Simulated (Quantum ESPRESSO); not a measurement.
# Complex bands of Li2Se (antifluorite type) under compression and tension, part 2 of 4

Aim: the equilibrium lattice constant of Li2Se (antifluorite type), and how gap and tunnelling decay along [001] change around it.

Quantum ESPRESSO 7.5; plane-wave DFT, PBE, GBRV ultrasoft pseudopotentials.

So far: The structure; Self-consistent run, a = 5.659 Å.

The structure was built from a prototype and need not be the compound's stable phase.

### Step 3. Complex band structure, a = 5.659 Å

Level of this step: complex band structure by pwcond; plane-wave DFT, PBE, GBRV ultrasoft pseudopotentials (Quantum ESPRESSO).

ikind = 0 solves one period of the crystal for all kz, real and complex, at each energy and k across. ewind and epsproj trim the two-dimensional plane-wave basis; nz1 sets the subslabs.

File a0.cbs.in:

```
&inputcond
  outdir = './out'
  prefixl = 'a0.scf'
  band_file = 'a0.cbs'
  ikind = 0
  ewind = 4.0
  epsproj = 1e-05
  nz1 = 7
  energy0 = 7.02
  denergy = -0.27
/
3
  0.00000000 0.00000000 1.00000000
  0.50000000 0.00000000 1.00000000
  0.50000000 0.50000000 1.00000000
31
```

Run with:

```bash
$ OMP_NUM_THREADS=1 mpirun -n 4 pwcond.x -in a0.cbs.in > a0.cbs.out
```

Log:

```text
[banner, memory and clock lines left out]
Program PWCOND v.7.5 starts

          URL

     ./out/a0.scf.save/

     IMPORTANT: XC functional enforced from input :
     Exchange-correlation= PBE
                           (   1   4   3   4   0   0   0)
     Any further DFT definition will be discarded
     Please, verify this is what you really want

     Reading collected, re-writing distributed wavefunctions

===== INPUT FILE containing the left lead =====

     GEOMETRY:

     lattice parameter (alat)  =       7.5618  a.u.
     the volume                =     611.4848 (a.u.)^3
     the cross section         =      57.1804 (a.u.)^2
     l of the unit cell        =       1.4142 (alat)
     number of atoms/cell      =            6
     number of atomic types    =            2

     crystal axes: (cart. coord. in units of alat)
               a(1) = (  1.0000  0.0000  0.0000 )
               a(2) = (  0.0000  1.0000  0.0000 )
               a(3) = (  0.0000  0.0000  1.4142 )

   Cartesian axes

     site n.     atom                  positions (alat units)
          1        Se     tau(  1)=(  0.0000  0.0000  1.4142  )
          2        Li     tau(  2)=(  0.5000  0.0000  0.3536  )
          3        Li     tau(  3)=(  0.0000  0.5000  0.3536  )
          4        Se     tau(  4)=(  0.5000  0.5000  0.7071  )
          5        Li     tau(  5)=(  0.5000  0.0000  1.0607  )
          6        Li     tau(  6)=(  0.0000  0.5000  1.0607  )

     nr1s                      =           32
     nr2s                      =           32
     nr3s                      =           45
     nr1sx                     =           32
     nr2sx                     =           32
     nr3sx                     =           45
     nr1                       =           36
     nr2                       =           36
     nr3                       =           50
     nr1x                      =           36
     nr2x                      =           36
     nr3x                      =           50

 _______________________________
  Radii of nonlocal spheres:

     type       ibeta     ang. mom.          radius (alat units)
       Se         1         0                    0.2391
       Se         2         0                    0.2391
       Se         3         1                    0.2391
       Se         4         1                    0.2391
       Se         5         2                    0.2391
       Se         6         2                    0.2391
       Li         1         0                    0.2666
       Li         2         0                    0.2666
       Li         3         0                    0.2666
       Li         4         1                    0.2666
       Li         5         1                    0.2666
----- General information -----

----- Complex band structure calculation -----

     nrx                       =           32
     nry                       =           32
     nz1                       =            7

     energy0               =         7.0E+00
     denergy               =        -2.7E-01
     nenergy               =         31
     ecut2d                =         4.0E+01
     ewind                 =         4.0E+00
     epsproj               =         1.0E-05

     number of k_|| points=    3
                       cryst. coord.
        k(    1) = (   0.0000000   0.0000000), wk =   0.3333333
        k(    2) = (   0.5000000   0.0000000), wk =   0.3333333
        k(    3) = (   0.5000000   0.5000000), wk =   0.3333333
----- Information about left lead -----

     nocros                   =           18
     noins                    =           54
     norb                     =           90
     norbf                    =           90
     nrz                      =           45

      iorb      type   ibeta   ang. mom.   m       position (alat)
        1        1       1        0        1   taunew(   1)=(  0.0000  0.0000  0.0000)
        2        1       2        0        1   taunew(   2)=(  0.0000  0.0000  0.0000)
        3        1       3        1        1   taunew(   3)=(  0.0000  0.0000  0.0000)
        4        1       3        1        2   taunew(   4)=(  0.0000  0.0000  0.0000)
        5        1       3        1        3   taunew(   5)=(  0.0000  0.0000  0.0000)
        6        1       4        1        1   taunew(   6)=(  0.0000  0.0000  0.0000)
        7        1       4        1        2   taunew(   7)=(  0.0000  0.0000  0.0000)
        8        1       4        1        3   taunew(   8)=(  0.0000  0.0000  0.0000)
        9        1       5        2        1   taunew(   9)=(  0.0000  0.0000  0.0000)
       10        1       5        2        2   taunew(  10)=(  0.0000  0.0000  0.0000)
       11        1       5        2        3   taunew(  11)=(  0.0000  0.0000  0.0000)
       12        1       5        2        4   taunew(  12)=(  0.0000  0.0000  0.0000)
       13        1       5        2        5   taunew(  13)=(  0.0000  0.0000  0.0000)
       14        1       6        2        1   taunew(  14)=(  0.0000  0.0000  0.0000)
       15        1       6        2        2   taunew(  15)=(  0.0000  0.0000  0.0000)
       16        1       6        2        3   taunew(  16)=(  0.0000  0.0000  0.0000)
       17        1       6        2        4   taunew(  17)=(  0.0000  0.0000  0.0000)
       18        1       6        2        5   taunew(  18)=(  0.0000  0.0000  0.0000)
       19        2       1        0        1   taunew(  19)=(  0.5000  0.0000  0.3536)
       20        2       2        0        1   taunew(  20)=(  0.5000  0.0000  0.3536)
       21        2       3        0        1   taunew(  21)=(  0.5000  0.0000  0.3536)
       22        2       4        1        1   taunew(  22)=(  0.5000  0.0000  0.3536)
       23        2       4        1        2   taunew(  23)=(  0.5000  0.0000  0.3536)
       24        2       4        1        3   taunew(  24)=(  0.5000  0.0000  0.3536)
       25        2       5        1        1   taunew(  25)=(  0.5000  0.0000  0.3536)
       26        2       5        1        2   taunew(  26)=(  0.5000  0.0000  0.3536)
       27        2       5        1        3   taunew(  27)=(  0.5000  0.0000  0.3536)
       28        2       1        0        1   taunew(  28)=(  0.0000  0.5000  0.3536)
       29        2       2        0        1   taunew(  29)=(  0.0000  0.5000  0.3536)
       30        2       3        0        1   taunew(  30)=(  0.0000  0.5000  0.3536)
       31        2       4        1        1   taunew(  31)=(  0.0000  0.5000  0.3536)
       32        2       4        1        2   taunew(  32)=(  0.0000  0.5000  0.3536)
       33        2       4        1        3   taunew(  33)=(  0.0000  0.5000  0.3536)
       34        2       5        1        1   taunew(  34)=(  0.0000  0.5000  0.3536)
       35        2       5        1        2   taunew(  35)=(  0.0000  0.5000  0.3536)
       36        2       5        1        3   taunew(  36)=(  0.0000  0.5000  0.3536)
       37        1       1        0        1   taunew(  37)=(  0.5000  0.5000  0.7071)
       38        1       2        0        1   taunew(  38)=(  0.5000  0.5000  0.7071)
       39        1       3        1        1   taunew(  39)=(  0.5000  0.5000  0.7071)
       40        1       3        1        2   taunew(  40)=(  0.5000  0.5000  0.7071)
       41        1       3        1        3   taunew(  41)=(  0.5000  0.5000  0.7071)
       42        1       4        1        1   taunew(  42)=(  0.5000  0.5000  0.7071)
       43        1       4        1        2   taunew(  43)=(  0.5000  0.5000  0.7071)
       44        1       4        1        3   taunew(  44)=(  0.5000  0.5000  0.7071)
       45        1       5        2        1   taunew(  45)=(  0.5000  0.5000  0.7071)
       46        1       5        2        2   taunew(  46)=(  0.5000  0.5000  0.7071)
       47        1       5        2        3   taunew(  47)=(  0.5000  0.5000  0.7071)
       48        1       5        2        4   taunew(  48)=(  0.5000  0.5000  0.7071)
       49        1       5        2        5   taunew(  49)=(  0.5000  0.5000  0.7071)
       50        1       6        2        1   taunew(  50)=(  0.5000  0.5000  0.7071)
       51        1       6        2        2   taunew(  51)=(  0.5000  0.5000  0.7071)
       52        1       6        2        3   taunew(  52)=(  0.5000  0.5000  0.7071)
       53        1       6        2        4   taunew(  53)=(  0.5000  0.5000  0.7071)
       54        1       6        2        5   taunew(  54)=(  0.5000  0.5000  0.7071)
       55        2       1        0        1   taunew(  55)=(  0.5000  0.0000  1.0607)
       56        2       2        0        1   taunew(  56)=(  0.5000  0.0000  1.0607)
       57        2       3        0        1   taunew(  57)=(  0.5000  0.0000  1.0607)
       58        2       4        1        1   taunew(  58)=(  0.5000  0.0000  1.0607)
       59        2       4        1        2   taunew(  59)=(  0.5000  0.0000  1.0607)
       60        2       4        1        3   taunew(  60)=(  0.5000  0.0000  1.0607)
       61        2       5        1        1   taunew(  61)=(  0.5000  0.0000  1.0607)
       62        2       5        1        2   taunew(  62)=(  0.5000  0.0000  1.0607)
       63        2       5        1        3   taunew(  63)=(  0.5000  0.0000  1.0607)
       64        2       1        0        1   taunew(  64)=(  0.0000  0.5000  1.0607)
       65        2       2        0        1   taunew(  65)=(  0.0000  0.5000  1.0607)
       66        2       3        0        1   taunew(  66)=(  0.0000  0.5000  1.0607)
       67        2       4        1        1   taunew(  67)=(  0.0000  0.5000  1.0607)
       68        2       4        1        2   taunew(  68)=(  0.0000  0.5000  1.0607)
       69        2       4        1        3   taunew(  69)=(  0.0000  0.5000  1.0607)
       70        2       5        1        1   taunew(  70)=(  0.0000  0.5000  1.0607)
       71        2       5        1        2   taunew(  71)=(  0.0000  0.5000  1.0607)
       72        2       5        1        3   taunew(  72)=(  0.0000  0.5000  1.0607)
       73        1       1        0        1   taunew(  73)=(  0.0000  0.0000  1.4142)
       74        1       2        0        1   taunew(  74)=(  0.0000  0.0000  1.4142)
       75        1       3        1        1   taunew(  75)=(  0.0000  0.0000  1.4142)
       76        1       3        1        2   taunew(  76)=(  0.0000  0.0000  1.4142)
       77        1       3        1        3   taunew(  77)=(  0.0000  0.0000  1.4142)
       78        1       4        1        1   taunew(  78)=(  0.0000  0.0000  1.4142)
       79        1       4        1        2   taunew(  79)=(  0.0000  0.0000  1.4142)
       80        1       4        1        3   taunew(  80)=(  0.0000  0.0000  1.4142)
       81        1       5        2        1   taunew(  81)=(  0.0000  0.0000  1.4142)
       82        1       5        2        2   taunew(  82)=(  0.0000  0.0000  1.4142)
       83        1       5        2        3   taunew(  83)=(  0.0000  0.0000  1.4142)
       84        1       5        2        4   taunew(  84)=(  0.0000  0.0000  1.4142)
       85        1       5        2        5   taunew(  85)=(  0.0000  0.0000  1.4142)
       86        1       6        2        1   taunew(  86)=(  0.0000  0.0000  1.4142)
       87        1       6        2        2   taunew(  87)=(  0.0000  0.0000  1.4142)
       88        1       6        2        3   taunew(  88)=(  0.0000  0.0000  1.4142)
       89        1       6        2        4   taunew(  89)=(  0.0000  0.0000  1.4142)
       90        1       6        2        5   taunew(  90)=(  0.0000  0.0000  1.4142)
 ngper, shell number =          177          27
 ngper, n2d =          177         131
---  E-Ef =    7.0200000  k =    0.0000000   0.0000000
---  ie =          1  ik =          1
 Nchannels of the left tip =            2
 Right moving states:
   k1(2pi/a)   k2(2pi/a)   E-Ef (eV)
   0.3741141  -0.0000000   7.0200000
   0.3741141  -0.0000000   7.0200000
 Left moving states:
   k1(2pi/a)   k2(2pi/a)   E-Ef (eV)
  -0.3741141   0.0000000   7.0200000
  -0.3741141   0.0000000   7.0200000

---  E-Ef =    6.7500000  k =    0.0000000   0.0000000
---  ie =          2  ik =          1
 Nchannels of the left tip =            2
 Right moving states:
   k1(2pi/a)   k2(2pi/a)   E-Ef (eV)
   0.3289862   0.0000000   6.7500000
   0.3289862   0.0000000   6.7500000
 Left moving states:
   k1(2pi/a)   k2(2pi/a)   E-Ef (eV)
  -0.3289862   0.0000000   6.7500000
  -0.3289862   0.0000000   6.7500000
[... further energies and points left out ...]
---  E-Ef =   -0.8100000  k =    0.5000000   0.5000000
---  ie =         30  ik =          3
 Nchannels of the left tip =            0
 Right moving states:
   k1(2pi/a)   k2(2pi/a)   E-Ef (eV)
 Left moving states:
   k1(2pi/a)   k2(2pi/a)   E-Ef (eV)

---  E-Ef =   -1.0800000  k =    0.5000000   0.5000000
---  ie =         31  ik =          3
 Nchannels of the left tip =            0
 Right moving states:
   k1(2pi/a)   k2(2pi/a)   E-Ef (eV)
 Left moving states:
   k1(2pi/a)   k2(2pi/a)   E-Ef (eV)

Note: The following floating-point exceptions are signalling: IEEE_UNDERFLOW_FLAG IEEE_DENORMAL
Note: The following floating-point exceptions are signalling: IEEE_UNDERFLOW_FLAG IEEE_DENORMAL
Note: The following floating-point exceptions are signalling: IEEE_UNDERFLOW_FLAG IEEE_DENORMAL
Note: The following floating-point exceptions are signalling: IEEE_UNDERFLOW_FLAG IEEE_DENORMAL
```

It took 90 s on 4 MPI ranks of Intel Xeon Platinum 8559C (Emerald Rapids), shared host; peak memory 0.32 GiB; 6 min of CPU time.

This step gave:

```
peak of the smallest κ at the zone centre : 0.288 Å⁻¹
energy of the peak at the zone centre     : 1.89 eV
peak of the smallest κ at (1/2, 0)        : 0.44 Å⁻¹
```

K across = (0, 0) in the cell's reciprocal vectors; values within 0.0025 1/Å of each other count once, columns are sorted by size at each energy, a dash where no further value was kept. Table of Im kz of the slowest decaying states by energy, zero at the highest filled level of the SCF mesh:

```
energy (eV)  decay 1 (Å⁻¹)  decay 2 (Å⁻¹)  decay 3 (Å⁻¹)
      -1.08          0.722           1.39           1.61
      -0.81          0.698           1.37           1.59
      -0.27          0.648           1.33           1.55
       0.00          0.013          0.621           1.31
       0.54          0.206          0.279          0.562
       0.81          0.239          0.326           0.53
       1.35          0.276          0.382          0.456
       1.62          0.284          0.399          0.413
       1.89          0.288          0.363          0.411
       2.43          0.231          0.282          0.421
       2.70          0.112          0.272           0.42
       3.24          0.238          0.408          0.957
       3.51           0.21          0.397          0.915
       4.05          0.105          0.363          0.817
       4.32           0.34           0.76           1.14
       4.59          0.312          0.694           1.11
       5.13          0.089          0.231          0.515
       5.40          0.138          0.167          0.377
       5.94          0.181          0.968           1.20
       6.21           0.19          0.939           1.17
       6.75          0.192          0.239          0.881
       7.02          0.187          0.409          0.851
```

K across = (1/2, 0) in the cell's reciprocal vectors; values within 0.0025 1/Å of each other count once, columns are sorted by size at each energy, a dash where no further value was kept. The Im kz of the slowest decaying states by energy, zero at the highest filled level of the SCF mesh:

```
energy (eV)  decay 1 (Å⁻¹)  decay 2 (Å⁻¹)  decay 3 (Å⁻¹)
      -1.08          0.619           1.47           1.65
      -0.81          0.364           1.45           1.64
      -0.27          0.226          0.579           1.39
       0.00          0.281           0.64           1.36
       0.54          0.351           0.69           1.30
       0.81          0.375          0.699           1.27
       1.35          0.409          0.699           1.20
       1.62          0.421          0.692           1.17
       1.89           0.43          0.683           1.13
       2.43          0.439          0.656           1.05
       2.70           0.44          0.639           1.01
       3.24          0.434          0.597          0.926
       3.51          0.427          0.573          0.879
       4.05          0.404          0.516          0.774
       4.32          0.386          0.483          0.715
       4.59          0.365          0.446          0.649
       5.13          0.299          0.356          0.485
       5.40          0.249          0.298          0.365
       5.94          0.046          0.104           1.33
       6.21          0.233           1.31           1.60
       6.75          0.329           1.29           1.55
       7.02          0.118          0.339           1.28
```

K across = (1/2, 1/2) in the cell's reciprocal vectors; values within 0.0025 1/Å of each other count once, columns are sorted by size at each energy, a dash where no further value was kept. Im kz of the slowest decaying states against energy, zero at the highest filled level of the SCF mesh:

```
energy (eV)  decay 1 (Å⁻¹)  decay 2 (Å⁻¹)  decay 3 (Å⁻¹)
      -1.08          0.317          0.499           1.64
      -0.81          0.339           0.55           1.63
      -0.27          0.357          0.614           1.60
       0.00          0.357          0.635           1.59
       0.54          0.345          0.659           1.57
       0.81          0.333          0.665           1.55
       1.35          0.298          0.668           1.52
       1.62          0.274          0.666           1.51
       1.89          0.245          0.661           1.49
       2.43          0.159          0.644           1.46
       2.70          0.078          0.633           1.45
       3.24          0.604           1.41           1.68
       3.51          0.586           1.39           1.65
       4.05          0.545           1.35           1.61
       4.32          0.521           1.33           1.59
       4.59          0.495           1.31           1.56
       5.13          0.432           1.27           1.51
       5.40          0.025          0.394           1.25
       5.94          0.076          0.299           1.20
       6.21          0.077          0.235           1.17
       6.75          0.046           1.12           1.36
       7.02           1.09           1.33           1.48
```

### Step 4. SCF with pw.x, a = 5.839 Å

File a1.scf.in:

```
&control
  prefix = 'a1.scf'
  outdir = './out'
  pseudo_dir = './pseudo'
  calculation = 'scf'
  tprnfor = .true.
/
&system
  ibrav = 0
  nat = 6
  ntyp = 2
  ecutwfc = 40
  ecutrho = 200
  occupations = 'fixed'
  nbnd = 16
/
&electrons
  conv_thr = 1e-09
  mixing_beta = 0.6
  electron_maxstep = 120
/
ATOMIC_SPECIES
  Se  78.9710  se_pbe_v1.uspp.F.UPF
  Li  6.9400  li_pbe_v1.4.uspp.F.UPF
CELL_PARAMETERS angstrom
  4.12879649534825 0.00000000000000 0.00000000000000
  0.00000000000000 4.12879649534825 0.00000000000000
  0.00000000000000 0.00000000000000 5.83900000000000
ATOMIC_POSITIONS crystal
  Se  0.000000000000 0.000000000000 0.000000000000
  Li  0.500000000000 0.000000000000 0.250000000000
  Li  0.000000000000 0.500000000000 0.250000000000
  Se  0.500000000000 0.500000000000 0.500000000000
  Li  0.500000000000 0.000000000000 0.750000000000
  Li  0.000000000000 0.500000000000 0.750000000000
K_POINTS automatic
  6 6 4 0 0 0
```

Run with:

```bash
$ OMP_NUM_THREADS=1 mpirun -n 4 pw.x -nk 4 -in a1.scf.in > a1.scf.out
```

Log:

```text
[banner, memory and clock lines left out]
Program PWSCF v.7.5 starts
[...]
Message from routine setup:
[...]
number of electrons       =        24.00
     number of Kohn-Sham states=           16
     kinetic-energy cutoff     =      40.0000  Ry
     charge density cutoff     =     200.0000  Ry
[...]
number of k points=    30
[...]
Dense  grid:    32125 G-vectors     FFT dimensions: (  36,  36,  50)
[...]
Starting wfcs are   28 randomized atomic wfcs
[...]
estimated scf accuracy    <       0.15813684 Ry
[...]
estimated scf accuracy    <       0.01830727 Ry
[...]
estimated scf accuracy    <       0.00047261 Ry
[...]
estimated scf accuracy    <       0.00002712 Ry
[...]
estimated scf accuracy    <       0.00002891 Ry
[...]
estimated scf accuracy    <       0.00000069 Ry
[...]
estimated scf accuracy    <       0.00000002 Ry
[...]
estimated scf accuracy    <          1.6E-09 Ry
[...]
highest occupied, lowest unoccupied level (ev):     2.9038    5.8007
!    total energy              =    -145.64622838 Ry
     estimated scf accuracy    <          1.5E-10 Ry
[...]
one-electron contribution =     -31.44939851 Ry
     hartree contribution      =      18.14437731 Ry
     xc contribution           =     -73.44436656 Ry
     ewald contribution        =     -58.89684062 Ry
     convergence has been achieved in   9 iterations
[...]
Total force =     0.000001     Total SCF correction =     0.000002
[...]
```

Elapsed: 7.7 s, on 4 MPI ranks; peak memory 0.38 GiB.

Numbers from this step:

```
free energy                          : -1981.6179 eV
valence top, on the run's zero       : 2.904 eV
conduction bottom, on the run's zero : 5.801 eV
gap by band count                    : 2.897 eV
```

(Part 2 of 4 ends here.)

[Logs are printed without paths, hosts, clocks, repeated set-up lines and the standing remarks that a program may print on its own settings, such as how far it seeks lower states.]

[Hosts, paths, dates, database ids (printed as entryN), source tags and the programs' standing remarks are cut or masked in the printed files.]

[Maps of the electrostatic potential energy from the unnamed code leave out the sawtooth potential of an applied field or a dipole correction, so their vacuum need not be flat; planar profiles and work functions include it.]
